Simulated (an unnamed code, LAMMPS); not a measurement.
# Liquid K(F,Br) at 930 K (94 atoms): cost and accuracy of settings, part 2 of 3

Aim: see how far forces, energy, pressure and gap of liquid K(F,Br) at 930 K (94 atoms) move when the settings change, and what each change costs. A setting counts as converged where the r.m.s. difference of forces stays under 1 % of the r.m.s. force.

unnamed code; Kohn-Sham DFT, PBE, PAW (set soft_2), plane waves.

The cell: 47 K, 18 F and 29 Br. The starting topology of bonds comes from the classical model. The ion parameters were fitted for water, not for melts. Only the Γ point is sampled, in a cell whose shortest periodic width is 15 Å.

So far. Step 4 (Cutoff 200 eV): Forces differ from the reference by 58 meV/Å r.m.s., 20 % of their size, far over a tolerance of 1 %; the energy by +2733 meV/atom, the pressure by +0.031 GPa and the gap by +0.044 eV. The setting is coarser than the default on purpose.

### Step 5. Cutoff 250 eV

A lower cutoff means fewer plane waves; the question is what that does to the forces. It goes from 420 to 250 eV.

The input, input.yaml:

```yaml
crystal:
  lattice:
    - [15.2246, 0.0, 0.0]
    - [0.0, 15.2246, 0.0]
    - [0.0, 0.0, 15.2246]
  atoms:
    [... the 94 atom lines of step 3 ...]
kpoints:
  mp_grid: { grid: [1, 1, 1] }
hamiltonian:
  xc: pbe
scf:
  occupations: { method: gaussian, width: 0.025 }
output:
  forces: true
  stress: true
  populations: true
  dos:
    method: { smearing: { sigma: 0.15 } }
    de: 0.1
    projected: { site_lists: { Br: [Br], F: [F], K: [K] } }
  eigenvalues: true
basis:
  ecutwfc: "250 eV"
```

The run is started by

```
$ dft run input.yaml --threads 8 --pin off --max-ram 15872MiB --backend cpu --events-out ev --progress --plain --runs-dir out
```

Numbers of over 12 decimals in the logs are rounded to 6 here.

Log:

```text
[...]
Crystal: 94 atoms, lattice volume = 3528.886 Å³
Basis set: ecut = 250 eV, 31559 PW (Γ), exchange–correlation on 160×160×160 points (8 copies of the dense FFT grid, shifted against one another)
Bands: 470, of which v1, the nominal top of the filled ones, is band 376 counted from 1 (375 counted from 0)
Symmetry: 1 space group operations
[...]
k-points: 1
[...]
SCF iter   1: F=—  HF=-167609.785718 eV  |F-HF|=—  |Δ(HF+E_count)|=         —  Δρ=2.84e-2  dr2=8.95e0  ethr=1.77e-3  ⟨swp⟩=7.0  Hψ=1965  notcnv=0  defer=69
[...]
SCF iter  10: F=-167607.374315 eV  HF=-167607.374315 eV  |F-HF|=2.15e-9  |Δ(HF+E_count)|=   1.29e-7  Δρ=8.99e-7  dr2=2.57e-8  ethr=1.33e-11  ⟨swp⟩=16.0  Hψ=2509  notcnv=0
SCF 1 converged in 10 iterations: F = -167607.374315 eV  dr2 = 2.57e-8
[...]
SCF converged after 10 iterations
Free energy (F): -167607.374315 eV
[...]
Internal energy: -167607.374315 eV  (E = F + TS)
E sigma→0 (E₀):  -167607.374315 eV
Fermi energy:    2.150411 eV
[...]
--- Forces (eV/Å), atoms counted from 1 ---
  atom   1  K      0.42205021    -0.21042835     0.16004614
  atom   2  K     -0.23622622    -0.20214300    -0.30132291
  atom   3  K     -0.00968759    -0.05080380     0.29608720
  atom   4  K     -0.22539163    -0.10182796     0.14072212
  atom   5  K      0.30280249    -0.54907711     0.50419353
  atom   6  K      0.23705700    -1.13695825    -0.18334743
  atom   7  K      0.25631806    -0.32236275     0.68267471
  atom   8  K     -0.08585780    -0.23552107     0.01904982
  atom   9  K      0.23903865     0.29886795     0.26359401
  atom  10  K      0.36749722     0.11964973     0.27774670
  atom  11  K     -0.23017229     0.25197996    -0.14547349
  atom  12  K     -0.04064791    -0.24198877     0.33909618
  atom  13  K     -0.38902324     0.30008442    -0.76646631
  atom  14  K     -0.67012082     0.00594788    -0.21829509
[...]
atom  93  Br    -0.20902027     0.00811574    -0.26560185
  atom  94  Br     0.00783228    -0.06554312    -0.10892446
  max |Σ_I F_I| component: 2.23e-4 eV/Å
--- Stress (GPa, compression-positive) ---
       -0.450096      -0.056433      -0.153391
       -0.056433      -0.384458      -0.047414
       -0.153391      -0.047414      -0.266925
  P = ⅓ Tr σ = -0.3672 GPa (-3.672 kbar)
--- Band table (eV) ---
[...]
--- Löwdin populations: 94 sites ---
  site symbol       q [e]
     0      K      8.1835
     1      K      8.1866
     2      K      8.2325
[...]
93     Br      7.6799
  spilling = 0.003684 (of n_electrons = 752.000000)
```

It took 11 s on 8 threads of Intel Xeon 6975P-C (Granite Rapids), shared host; peak memory 2.3 GiB.

Forces differ from the reference by 22 meV/Å r.m.s., 7.6 % of their size, far over a tolerance of 1 %; the energy by +678 meV/atom and the gap by +0.0078 eV. The setting is coarser than the default on purpose.

### Step 6. Spin polarised

Spin is switched on, but no starting moments are typed.

Changes to input.yaml since step 5:

```diff
@@ -13,2 +13,3 @@
   occupations: { method: gaussian, width: 0.025 }
+  lower_state_search: "off"
 output:
@@ -22,3 +23,3 @@
   eigenvalues: true
-basis:
-  ecutwfc: "250 eV"
+magnetization:
+  spin_polarized: true
```

Log:

```text
[...]
Crystal: 94 atoms, lattice volume = 3528.886 Å³
Basis set: ecut = 420 eV, 68891 PW (Γ), exchange–correlation on 216×216×216 points (8 copies of the dense FFT grid, shifted against one another)
Bands: 470, of which v1, the nominal top of the filled ones, is band 376 counted from 1 (375 counted from 0)
Symmetry: 1 space group operations
[...]
k-points: 1
[...]
SCF iter   1: F=—  HF=-167909.860744 eV  |F-HF|=—  |Δ(HF+E_count)|=         —  Δρ=1.28e-1 (↑1.28e-1 ↓1.28e-1)  dr2=5.01e3  dr2_m=0.00e0  M=0.000 μB ∫|m|=0.000 μB  β_m=0.30  ethr=3.10e-3  ⟨swp⟩=14.0  Hψ=2668  notcnv=0  defer=6
[...]
spin=Collinear: Kerker preconditioning applied to the charge; magnetization (m = ρ↑ − ρ↓) channel mixes plain (no charge-response kernel on spin).
SCF iter   2: F=—  HF=-167724.713819 eV  |F-HF|=—  |Δ(HF+E_count)|=    1.85e2  Δρ=4.27e-2 (↑4.27e-2 ↓4.27e-2)  dr2=1.73e2  dr2_m=0.00e0  M=0.000 μB ∫|m|=0.000 μB  β_m=0.28  ethr=3.10e-3  ⟨swp⟩=5.0  Hψ=1760  notcnv=0  defer=84
[...]
spin=Collinear: Resta preconditioning applied to the charge; magnetization (m = ρ↑ − ρ↓) channel mixes plain (no charge-response kernel on spin).
SCF iter   3: F=—  HF=-167685.459070 eV  |F-HF|=—  |Δ(HF+E_count)|=    3.93e1  Δρ=2.17e-2 (↑2.17e-2 ↓2.17e-2)  dr2=5.54e1  dr2_m=0.00e0  M=0.000 μB ∫|m|=0.000 μB  β_m=0.42  ethr=3.10e-3  ⟨swp⟩=5.0  Hψ=1032  notcnv=0  defer=87
SCF iter   4: F=—  HF=-167671.423493 eV  |F-HF|=—  |Δ(HF+E_count)|=    1.40e1  Δρ=4.19e-3 (↑4.19e-3 ↓4.19e-3)  dr2=5.78e0  dr2_m=0.00e0  M=0.000 μB ∫|m|=0.000 μB  β_m=0.70  ethr=3.10e-3  ⟨swp⟩=7.0  Hψ=1041  notcnv=0  defer=87
[...]
SCF iter  15: F=—  HF=-167671.075726 eV  |F-HF|=—  |Δ(HF+E_count)|=   8.23e-7  Δρ=2.16e-6 (↑2.16e-6 ↓2.16e-6)  dr2=4.55e-7  dr2_m=0.00e0  M=0.000 μB ∫|m|=0.000 μB  β_m=0.63  ethr=3.06e-10  ⟨swp⟩=3.0  Hψ=712  notcnv=0  defer=87
SCF iter  16: F=-167671.075726 eV  HF=-167671.075726 eV  |F-HF|=2.36e-8  |Δ(HF+E_count)|=   4.91e-8  Δρ=4.05e-7 (↑4.05e-7 ↓4.05e-7)  dr2=2.37e-8  dr2_m=0.00e0  M=0.000 μB ∫|m|=0.000 μB  ethr=1.33e-11  ⟨swp⟩=26.0  Hψ=3102  notcnv=0
SCF 1 converged in 16 iterations: F = -167671.075726 eV  dr2 = 2.37e-8
[...]
SCF converged after 16 iterations
Magnetization: 0.0000 μB (376.0000 up, 376.0000 down)
Absolute magnetization: 0.0000 μB (∫|ρ↑−ρ↓|)
[...]
Per-site moments (μB) at R_I (Å): [(0.0, 1.135126), (0.0, 1.137179), (0.0, 1.298022), (0.0, 1.154332), (0.0, 0.964265), (0.0, 1.127298), (0.0, 1.136872), (0.0, 1.058677), [...]
Free energy (F): -167671.075726 eV
[...]
Internal energy: -167671.075726 eV  (E = F + TS)
E sigma→0 (E₀):  -167671.075726 eV
Fermi energy:    2.151689 eV
[...]
Σ components = -167671.075726   (vs F -167671.075726, Δ=0.00e0)
--- Forces (eV/Å), atoms counted from 1 ---
  atom   1  K      0.38503060    -0.21597938     0.14493023
  atom   2  K     -0.19317933    -0.20069930    -0.34241924
  atom   3  K     -0.01146124    -0.04717852     0.29774578
  atom   4  K     -0.20237981    -0.13031874     0.11431587
[...]
atom  94  Br     0.00662592    -0.06685612    -0.11067992
  max |Σ_I F_I| component: 4.61e-5 eV/Å
--- Stress (GPa, compression-positive) ---
       -0.455813      -0.055211      -0.160814
       -0.055211      -0.366251      -0.046403
       -0.160814      -0.046403      -0.261057
  P = ⅓ Tr σ = -0.3610 GPa (-3.610 kbar)
--- Band table (eV) ---
[...]
--- Löwdin populations: 94 sites ---
  site symbol       q [e]    m [muB]
     0      K      8.1857     0.0000
     1      K      8.1900     0.0000
     2      K      8.2326     0.0000
[...]
93     Br      7.6797     0.0000
  spilling = 0.004263 (of n_electrons = 752.000000)
```

Wall time 35 s (8 threads); peak memory 5.4 GiB; 4.1 min of CPU time.

The program notes that spin was on with no starting moments.

Keys that differ from the reference: magnetization.spin_polarized = true and scf.lower_state_search = "off".

Forces differ from the reference by 0.005 meV/Å r.m.s., 0.0016 % of their size. The run ended on the unpolarised solution; from a start without moments that doesn't show that none is preferred.

Numbers from this run:

- free energy: -167671.0757 eV
- free energy per atom: -1783.7348 eV/atom
- SCF cycles: 16
- pressure: -0.361 GPa
- r.m.s. force component: 0.2905 eV/Å
- longest force: 1.243 eV/Å
- Fermi energy: 2.152 eV
- gap (highest filled to lowest empty level): 3.213 eV
- spilling of the projection: 0.004263

Length of the force by element and coordination:

```
element  coordination  atoms  mean length of the force (eV/Å)  spread   least   most
     Br           all     29                            0.386   0.240  0.0862   1.24
     Br             3      1                            0.280       0   0.280  0.280
     Br             4      4                            0.804   0.274   0.573   1.24
     Br             5     19                            0.317   0.156  0.0862  0.691
     Br             6      5                            0.336   0.142   0.099  0.486
      F           all     18                            0.460   0.209   0.152   1.00
      F             3      1                             0.33       0    0.33   0.33
      F             4      4                            0.303   0.149   0.170  0.548
      F             5     13                            0.518   0.203   0.152   1.00
      K           all     47                            0.475   0.235   0.130   1.16
      K             3      3                            0.627   0.260   0.278  0.899
      K             4     11                            0.497   0.219   0.290   1.10
      K             5     23                            0.453   0.245   0.130   1.16
      K             6     10                            0.455   0.199   0.224  0.783
```

Löwdin charges by element and coordination (they lack the spilled electrons, 0.034 e an atom on average):

| element | coordination | atoms | mean charge (e) | spread | least | most |
| --- | --- | --- | --- | --- | --- | --- |
| Br | all | 29 | -0.676 | 0.01 | -0.698 | -0.660 |
| Br | 3 | 1 | -0.698 | 0 | -0.698 | -0.698 |
| Br | 4 | 4 | -0.681 | 0.01 | -0.692 | -0.665 |
| Br | 5 | 19 | -0.676 | 0.0083 | -0.695 | -0.663 |
| Br | 6 | 5 | -0.667 | 0.0054 | -0.673 | -0.660 |
| F | all | 18 | -0.793 | 0.0031 | -0.798 | -0.787 |
| F | 3 | 1 | -0.798 | 0 | -0.798 | -0.798 |
| F | 4 | 4 | -0.794 | 0.0027 | -0.797 | -0.79 |
| F | 5 | 13 | -0.792 | 0.0028 | -0.796 | -0.787 |
| K | all | 47 | 0.789 | 0.0262 | 0.733 | 0.832 |
| K | 3 | 3 | 0.799 | 0.0107 | 0.785 | 0.811 |
| K | 4 | 11 | 0.798 | 0.0238 | 0.759 | 0.829 |
| K | 5 | 23 | 0.784 | 0.0253 | 0.734 | 0.830 |
| K | 6 | 10 | 0.787 | 0.0303 | 0.733 | 0.832 |

States in the cell by windows of 1 eV, zero at the Fermi level; the larger projections on atomic orbitals stand beside the total:

| from (eV) | to (eV) | total up | total down | Br p | F p | K s | Br s | K p |
| --- | --- | --- | --- | --- | --- | --- | --- | --- |
| -18 | -16 | 0.0 | 0.0 | 0.0 | 0.0 | 0.0 | 0.0 | 0.0 |
| -16 | -15 | 1.9 | 1.9 | 0.0 | 0.0 | 0.2 | 2.4 | 1.3 |
| -15 | -14 | 64.5 | 64.5 | 0.2 | 0.1 | 2.5 | 35.9 | 90.1 |
| -14 | -13 | 95.5 | 95.5 | 0.5 | 0.3 | 0.7 | 16.4 | 173.0 |
| -13 | -12 | 8.0 | 8.0 | 0.0 | 0.1 | 0.0 | 0.2 | 15.6 |
| -12 | -5 | 0.0 | 0.0 | 0.0 | 0.0 | 0.0 | 0.0 | 0.0 |
| -5 | -4 | 0.1 | 0.1 | 0.0 | 0.2 | 0.0 | 0.0 | 0.0 |
| -4 | -3 | 37.5 | 37.5 | 25.8 | 45.3 | 2.5 | 0.1 | 0.4 |
| -3 | -2 | 94.1 | 94.1 | 124.2 | 57.5 | 3.4 | 0.1 | 0.8 |
| -2 | -1 | 9.3 | 9.3 | 16.6 | 1.6 | 0.2 | 0.0 | 0.0 |
| -1 | 1 | 0.0 | 0.0 | 0.0 | 0.0 | 0.0 | 0.0 | 0.0 |
| 1 | 2 | 1.0 | 1.0 | 0.0 | 0.0 | 1.6 | 0.2 | 0.0 |
| 2 | 3 | 7.3 | 7.3 | 0.8 | 0.2 | 11.0 | 0.8 | 0.1 |
| 3 | 4 | 19.2 | 19.2 | 1.6 | 0.4 | 22.3 | 0.9 | 0.2 |
| 4 | 5 | 37.2 | 37.2 | 1.2 | 0.4 | 20.5 | 0.4 | 0.1 |

Between -26 and -18 eV lie 36 more states.

The stored curve holds about 658 of the 752 electrons; the rest, give or take the few that broadening carries across the Fermi level, lie in deeper levels below its range.

The levels nearest the highest filled one (over half full), pooled over k-points and spins:

| level less the highest filled one (eV) | occupation |
| --- | --- |
| -0.140 | 1 |
| -0.140 | 1 |
| -0.053 | 1 |
| -0.053 | 1 |
| 0 | 1 |
| 0 | 1 |
| 3.21 | 0 |
| 3.21 | 0 |
| 3.93 | 0 |
| 3.93 | 0 |
| 4.15 | 0 |
| 4.15 | 0 |

### Step 7. Functional r2SCAN (500 eV)

The meta-GGA r2SCAN uses the kinetic energy density as well as the density and its gradient. Besides, the cutoff goes from 420 to 500 eV.

This step: Kohn-Sham DFT, r2SCAN, PAW (set soft_2), plane waves (unnamed code).

input.yaml, the sections that differ from step 6:

```yaml
hamiltonian:
  xc: r2scan
scf:
  occupations: { method: gaussian, width: 0.025 }
output:
  forces: true
  stress: true
  populations: intrinsic
  dos:
    method: { smearing: { sigma: 0.1 } }
    de: 0.1
    projected: { site_lists: { Br: [Br], F: [F], K: [K] } }
  eigenvalues: true
# crystal, kpoints: as in step 6
# magnetization: removed
```

Log:

```text
[...]
Crystal: 94 atoms, lattice volume = 3528.886 Å³
Basis set: ecut = 500 eV, 89583 PW (Γ), exchange–correlation on 480×480×480 points (64 copies of the dense FFT grid, shifted against one another)
Bands: 470, of which v1, the nominal top of the filled ones, is band 376 counted from 1 (375 counted from 0)
Symmetry: 1 space group operations
[...]
k-points: 1
[...]
SCF iter   1: F=—  HF=-168211.238380 eV  |F-HF|=—  |Δ(HF+E_count)|=         —  Δρ=4.12e-3  dr2=6.64e-1  dr2_τ=5.24e-1  ethr=1.77e-3  ⟨swp⟩=7.0  Hψ=1965  notcnv=0  defer=68
[...]
SCF iter   9: F=—  HF=-168212.350372 eV  |F-HF|=—  |Δ(HF+E_count)|=   8.72e-7  Δρ=2.70e-6  dr2=1.94e-7  dr2_τ=1.60e-8  ethr=1.33e-11  ⟨swp⟩=19.0  Hψ=2883  notcnv=0
SCF iter  10: F=-168212.350372 eV  HF=-168212.350372 eV  |F-HF|=3.78e-8  |Δ(HF+E_count)|=   1.51e-7  Δρ=4.89e-7  dr2=1.33e-8  dr2_τ=7.21e-10  ethr=1.33e-11  ⟨swp⟩=5.0  Hψ=1502  notcnv=0
SCF 1 converged in 10 iterations: F = -168212.350372 eV  dr2 = 1.33e-8
[...]
SCF converged after 10 iterations
Free energy (F): -168212.350372 eV
[...]
Internal energy: -168212.350372 eV  (E = F + TS)
E sigma→0 (E₀):  -168212.350372 eV
Fermi energy:    2.082751 eV
[...]
Σ components = -168212.350372   (vs F -168212.350372, Δ=0.00e0)
--- Forces (eV/Å), atoms counted from 1 ---
  atom   1  K      0.38523388    -0.24659970     0.20514607
  atom   2  K     -0.27300508    -0.22671702    -0.33372635
  atom   3  K     -0.01675210    -0.05700033     0.31751728
  atom   4  K     -0.26806969    -0.13927242     0.13292775
[...]
atom  94  Br     0.01728047    -0.05893791    -0.11127887
  max |Σ_I F_I| component: 5.34e-5 eV/Å
--- Stress (GPa, compression-positive) ---
       -1.027166      -0.051950      -0.152649
       -0.051950      -0.924766      -0.041021
       -0.152649      -0.041021      -0.821629
  P = ⅓ Tr σ = -0.9245 GPa (-9.245 kbar)
--- Band table (eV) ---
[...]
--- intrinsic populations: 94 sites ---
  site symbol       q [e]
     0      K      8.1636
     1      K      8.1735
     2      K      8.2109
[...]
93     Br      7.7542
  spilling = 0.000000 (of n_electrons = 752.000000)
```

The job ended after 58 s (8 threads; peak memory 10 GiB; 7 min of CPU time).

Forces differ from the reference by 30 meV/Å r.m.s., 10 % of their size; the pressure by -0.56 GPa and the gap by +0.58 eV.

### Step 8. Another setting: hamiltonian.dispersion = "d4"

Changed here: hamiltonian.dispersion = "d4".

This step: Kohn-Sham DFT, PBE+D4, PAW (set soft_2), plane waves (unnamed code).

input.yaml, the sections that differ from step 7:

```yaml
hamiltonian:
  xc: pbe
  dispersion: d4
output:
  forces: true
  stress: true
  populations: true
  dos:
    method: { smearing: { sigma: 0.08 } }
    de: 0.1
    projected: { site_lists: { Br: [Br], F: [F], K: [K] } }
  eigenvalues: true
# crystal, kpoints, scf: as in step 7
```

Log:

```text
[...]
Crystal: 94 atoms, lattice volume = 3528.886 Å³
Basis set: ecut = 420 eV, 68891 PW (Γ), exchange–correlation on 216×216×216 points (8 copies of the dense FFT grid, shifted against one another)
Bands: 470, of which v1, the nominal top of the filled ones, is band 376 counted from 1 (375 counted from 0)
Symmetry: 1 space group operations
[...]
k-points: 1
[...]
SCF iter   1: F=—  HF=-167678.738860 eV  |F-HF|=—  |Δ(HF+E_count)|=         —  Δρ=8.26e-4  dr2=8.02e-2  ethr=1.77e-3  ⟨swp⟩=7.0  Hψ=1965  notcnv=0  defer=72
[...]
SCF iter   8: F=—  HF=-167678.736351 eV  |F-HF|=—  |Δ(HF+E_count)|=   3.60e-8  Δρ=1.89e-6  dr2=1.39e-7  ethr=3.99e-10  ⟨swp⟩=2.0  Hψ=708  notcnv=0  defer=87
SCF iter   9: F=-167678.736351 eV  HF=-167678.736351 eV  |F-HF|=2.56e-8  |Δ(HF+E_count)|=   1.88e-7  Δρ=1.34e-6  dr2=4.39e-8  ethr=1.33e-11  ⟨swp⟩=19.0  Hψ=2722  notcnv=0
WARN: dispersion: an atom stands within reach of a switch of its C6 between two reference coordination numbers of its element: through that C6 alone, e_disp changes by 0.025 eV or more while the distances to its neighbours run over a stretch of 0.05 Å that contains this geometry (sites counted from 0 in the run's list of atoms or, [...]
SCF 1 converged in 9 iterations: F = -167678.736351 eV  dr2 = 4.39e-8
[...]
SCF converged after 9 iterations
Free energy (F): -167678.736351 eV
[...]
Internal energy: -167678.736351 eV  (E = F + TS)
E sigma→0 (E₀):  -167678.736351 eV
Fermi energy:    2.151692 eV
[...]
Σ components = -167678.736351   (vs F -167678.736351, Δ=0.00e0)
--- Forces (eV/Å), atoms counted from 1 ---
  atom   1  K      0.38781854    -0.22193961     0.13886338
  atom   2  K     -0.19095115    -0.19961968    -0.34570302
  atom   3  K      0.20085532    -0.84536387     0.59377794
  atom   4  K     -0.20300705    -0.13352113     0.11479816
[...]
atom  94  Br     0.33603221    -0.03776892    -0.17236711
  max |Σ_I F_I| component: 8.66e-6 eV/Å
--- Stress (GPa, compression-positive) ---
       -0.465482      -0.065180      -0.145245
       -0.065180      -0.328756      -0.126396
       -0.145245      -0.126396      -0.287639
  P = ⅓ Tr σ = -0.3606 GPa (-3.606 kbar)
--- Band table (eV) ---
[...]
--- Löwdin populations: 94 sites ---
  site symbol       q [e]
     0      K      8.1857
     1      K      8.1900
     2      K      8.2326
[...]
93     Br      7.6797
  spilling = 0.004263 (of n_electrons = 752.000000)
```

Run time: 22 s. Hardware: 8 threads; peak memory 4.6 GiB.

The program notes that the dispersion model switches parameters near this geometry.

Forces differ from the reference by 122 meV/Å r.m.s., 42 % of their size. The program warns that the dispersion model switches parameters near this geometry, so part of the change in forces and pressure may be an artefact.

### Step 9. All settings compared

Differences are against the plane-wave reference (Kohn-Sham DFT, PBE, PAW (set soft_2), plane waves), whose r.m.s. force component is 0.290 eV/Å. Energies are set beside the reference only for runs with its functional, potentials and electron count. The program adds a Pulay correction for the finite basis to its stress, so pressure follows the cutoff otherwise than in a code without one. Times are for 8 threads of Intel Xeon 6975P-C (Granite Rapids), shared host. The reference's time includes Bader charges and grids, which some other runs skip.

```
                            run  Δ force, r.m.s. (meV/Å)  share of r.m.s. force (%)  Δ energy (meV/atom)  Δ pressure (GPa)  Δ gap (eV)  cycles   time  host memory (GiB)
                      reference                        -                          -                    -                 -           -       9   88 s                4.6
                  cutoff 200 eV                     57.5                       19.8                 2733            0.0306      0.0444      11  9.7 s                1.8
                  cutoff 250 eV                     22.1                       7.59                  678           -0.0061      0.0078      10   11 s                2.3
               spin polarised §                    0.005                     0.0016                    0                 0     -1.0e-4      16   35 s                5.4
     functional r2SCAN (500 eV)                     30.4                       10.5                    -            -0.564       0.585      10   58 s                 10
hamiltonian.dispersion = "d4" ‡                      122                       42.0                    -            4.0e-4           0       9   22 s                4.6
```

‡ The program warns that the dispersion model switches parameters near this geometry, so part of these differences may be an artefact. § No starting moments were typed, so this run doesn't test for magnetism.

[end of part 2 of 3]

[Logs are printed without paths, hosts, clocks, repeated set-up lines and the standing remarks that a program may print on its own settings, such as how far it seeks lower states.]

[Hosts, paths, dates, database ids (printed as entryN), source tags and the programs' standing remarks are cut or masked in the printed files.]
